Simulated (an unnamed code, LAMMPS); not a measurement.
# Molecular dynamics of glassy 79SiO2-9CaO-9Li2O-2NiO (mol %) (124 atoms), part 3 of 3

Wanted: a short trajectory of glassy 79SiO2-9CaO-9Li2O-2NiO (mol %) (124 atoms) with its pair distributions.

unnamed code; Kohn-Sham DFT, PBE, PAW (set soft_2), plane waves.

The cell: 34 Si, 4 Ca, 8 Li, 1 Ni and 77 O. The quench rate of 10 K/ps is many orders above laboratory rates. The network of bonds at the start is that of the classical potential that made the cell. Without a Hubbard term or exact exchange, open shells on Ni are likely too delocalised. Only the Γ point is sampled, in a cell whose shortest periodic width is 12 Å.

So far, density (g/cm³): step 4 (distances and neighbours late in the run) 2.53.

### Step 5. Single point at the last frame (continued)

Spin density in the ac plane at fractional y = 0.033, with atoms of Si and Li and Ni and O within 0.2 Å of it.

Values in e/Å³, 13 rows by 16 columns, each cell a mean:
```
 0.0  0.0  0.0  0.0  0.0  0.0  0.0  0.0  0.0  0.0  0.0  0.0  0.0  0.0  0.0  0.0
 0.0  0.0  0.0  0.0  0.0  0.0  0.0  0.0  0.0  0.0  0.0  0.0  0.0  0.0  0.0  0.0
 0.0  0.0  0.0  0.0  0.0  0.0  0.0  0.0  0.0  0.0  0.0  0.0  0.0  0.0  0.0  0.0
 0.0  0.0  0.0  0.0  0.0  0.0  0.0  0.0  0.0  0.0  0.0  0.0  0.0  0.0  0.0  0.0
 0.0  0.0  0.0  0.0  0.0  0.0  0.0  0.0  0.0  0.0  0.0  0.0  0.0  0.0  0.0  0.0
 0.0 -0.1 -1.3 -0.3  0.0  0.0  0.0  0.0  0.0  0.0  0.0  0.0  0.0  0.0  0.0  0.0
 0.0  0.0 -1.1 -0.1  0.0  0.0  0.0  0.0  0.0  0.0  0.0  0.0  0.0  0.0  0.0  0.0
 0.0  0.0  0.0  0.0  0.0  0.0  0.0  0.0  0.0  0.0  0.0  0.0  0.0  0.0  0.0  0.0
 0.0  0.0  0.0  0.0  0.0  0.0  0.0  0.0  0.0  0.0  0.0  0.0  0.0  0.0  0.0  0.0
 0.0  0.0  0.0  0.0  0.0  0.0  0.0  0.0  0.0  0.0  0.0  0.0  0.0  0.0  0.0  0.0
 0.0  0.0  0.0  0.0  0.0  0.0  0.0  0.0  0.0  0.0  0.0  0.0  0.0  0.0  0.0  0.0
 0.0  0.0  0.0  0.0  0.0  0.0  0.0  0.0  0.0  0.0  0.0  0.0  0.0  0.0  0.0  0.0
 0.0  0.0  0.0  0.0  0.0  0.0  0.0  0.0  0.0  0.0  0.0  0.0  0.0  0.0  0.0  0.0
```
Columns run along a (11.7 Å), rows up along c (11.7 Å). Atoms in or near the plane, at fractional coordinates: Si at (0.76, 0.29), Si at (0.10, 0.03), Li at (0.93, 0.65), Ni at (0.16, 0.53), O at (0.15, 0.74), O at (0.55, 0.65), O at (0.51, 0.99), O at (0.85, 0.39).

Valence density in the ac plane at fractional y = 0.033, with atoms of Si and Li and Ni and O within 0.2 Å of it. It is the smooth field of the valence electrons, not physical close to the nuclei.

Ten steps, logarithmic in the rise over the least value, from '0' (0 e/Å³) to '9' (27 e/Å³), each cell a mean:
```
011111100000012466420001355310000
001111000000111233200001244310000
000000000000000000000000111100000
000000000001211000000000111100110
001233211124542100000001343211111
001366531135663100000013565211111
001366531123442112221113554210000
000133211111111135653111222102441
000011111111000136763100000003652
111245322221000023432100000000221
322489732110000001110000000000012
322489731000000000000000000000012
111234310000000000000000000121111
001122100000000000000000013554210
001343200000000000013321124675310
001343200000000000135642123454200
000111100000000000135543101221000
000000000000000000012222111100000
000000000000000000000001233210000
011000000000000000000001244310000
122110111000000000000000122200000
122211233200000011000000011000000
111012344210001233210000011000000
111011222100002466420001233200000
```
Columns run along a (11.7 Å), rows up along c (11.7 Å). Atoms in or near the plane, at fractional coordinates: Si at (0.76, 0.29), Si at (0.10, 0.03), Li at (0.93, 0.65), Ni at (0.16, 0.53), O at (0.15, 0.74), O at (0.55, 0.65), O at (0.51, 0.99), O at (0.85, 0.39).

Mean Löwdin charges: Ca +1.79, Li +0.80, Ni +1.19, O -0.84, Si +1.73 e (they miss 1.3 % of the electrons, so they add up to more than the cell's charge). The cell holds a total moment of -2.00 μB.

A closer look about Si20, which has 5 bonded neighbours where the commonest count for Si is 4: 13 atoms, nearest first, numbered in the order of the input, with positions taken from that point.

```csv
atom,x,y,z,distance (Å),bonds,Löwdin charge (e),moment (μB),Fx,Fy,Fz (eV/Å)
Si20,0.00,0.00,0.00,0.00,5,1.67,0.00,0.35,1.53,-0.29
O88,-1.30,0.87,0.69,1.71,2,-0.77,0.00,1.10,0.15,-0.52
O93,-1.04,-1.34,-0.31,1.72,2,-0.78,0.00,1.03,0.50,0.43
O69,0.31,0.98,-1.42,1.75,3,-0.81,0.00,-0.25,-1.18,0.42
O86,1.38,-1.04,-0.35,1.76,3,-0.80,0.00,0.37,-1.00,0.78
O82,1.14,1.01,1.09,1.87,3,-0.82,0.00,-0.10,-0.59,-0.07
Li39,1.92,-0.36,-2.05,2.83,4,0.79,0.00,0.36,0.96,0.39
O62,-0.09,-1.36,2.69,3.02,2,-0.78,0.00,1.61,1.10,-0.76
Si2,-2.54,0.76,1.67,3.13,4,1.74,0.00,-2.05,-3.73,-2.16
Si8,-1.76,-2.22,-1.44,3.18,4,1.79,0.00,-0.02,-1.50,2.34
Si24,-0.08,2.34,-2.22,3.22,4,1.75,0.00,-1.72,0.28,1.73
Si32,2.08,-2.48,-0.03,3.24,4,1.72,0.00,-1.46,-0.57,-0.21
Si7,1.79,0.99,2.60,3.31,4,1.73,0.00,-0.65,-0.05,-1.67
```

The column of bonds counts only the pairs O-Si within 2.16 Å, O-Li within 2.43 Å, O-Ca within 2.88 Å, O-Ni within 2.23 Å; other neighbours, such as metal atoms beside each other in a compound, aren't counted, and periodic images can show an atom twice.

### Step 6. Results

| Item | Value |
| --- | --- |
| mean temperature, second half | 496.1 K |
| temperature swing, second half | 29.1 K |
| slope of the conserved energy against time, by least squares | -0.2594 meV/atom/ps |
| free energy per atom | -646.6585 eV/atom |
| pressure | 2.407 GPa |
| r.m.s. force component | 1.105 eV/Å |
| gap (highest filled to lowest empty level) | 0.9227 eV |
| wall time of the 2 DFT runs | 15 min |

Over the second half of 67 fs the temperature averages 496 K with swings of 29 K r.m.s. The conserved energy stays within 0.23 meV/atom, peak to peak. The mean temperature of 496 K lies well off the 300 K of the input, so the thermostat hasn't yet brought the run to equilibrium. The count of bonds goes from 187 in the first frame to 189 in the last, by one set of cutoffs: 2 pairs passed out of them and 4 came within. The run spans 0.07 ps, too short for its means to be equilibrium values. With the cutoffs above, 50 % of Li atoms have 4, all Ni atoms have 4 and 58 % of O atoms have 2 bonded neighbours. Counting bonds to Si alone, not to Ni, 78 % of the oxygens join two of these atoms and 22 % one.

Between filled and empty levels lie 0.923 eV (at Γ alone); a semilocal functional tends to put such gaps too low. In a disordered cell it changes from sample to sample, and tail or defect levels can set it. The cell holds a total moment of -2.00 μB.

**Limits.** The starting topology of bonds comes from the classical model; in DFT 2 of its 187 bonded pairs passed out of the cutoffs and 4 came within them. The run was spin polarised, started with a moment on one atom, ending at -2.0 μB in the cell; that starting order needn't be the real material's, and it bears on forces, charges and levels. With open d shells in the cell, the gap can be one between d levels of these ions, not the gap of the host. The pressure of 2.4 GPa is that of one thermal frame at a volume set beforehand, without the kinetic term.

Measured cost of this study's runs, whether or not they are used above (Li8Ca4Si34NiO77, 124 atoms), on shared hosts:

| program | run | level | k-mesh | cutoff | hardware | wall time |
| --- | --- | --- | --- | --- | --- | --- |
| unnamed code | dynamics of 67 steps | PBE, spin-polarised | 1×1×1 | 420 eV | 8 threads of Arm Neoverse V2 | 14 min |
| unnamed code | SCF and DOS | PBE, spin-polarised | 1×1×1 | 420 eV | 8 threads of Arm Neoverse V2 | 42 s |

[Logs are printed without paths, hosts, clocks, repeated set-up lines and the standing remarks that a program may print on its own settings, such as how far it seeks lower states.]

[Hosts, paths, dates, database ids (printed as entryN), source tags and the programs' standing remarks are cut or masked in the printed files.]
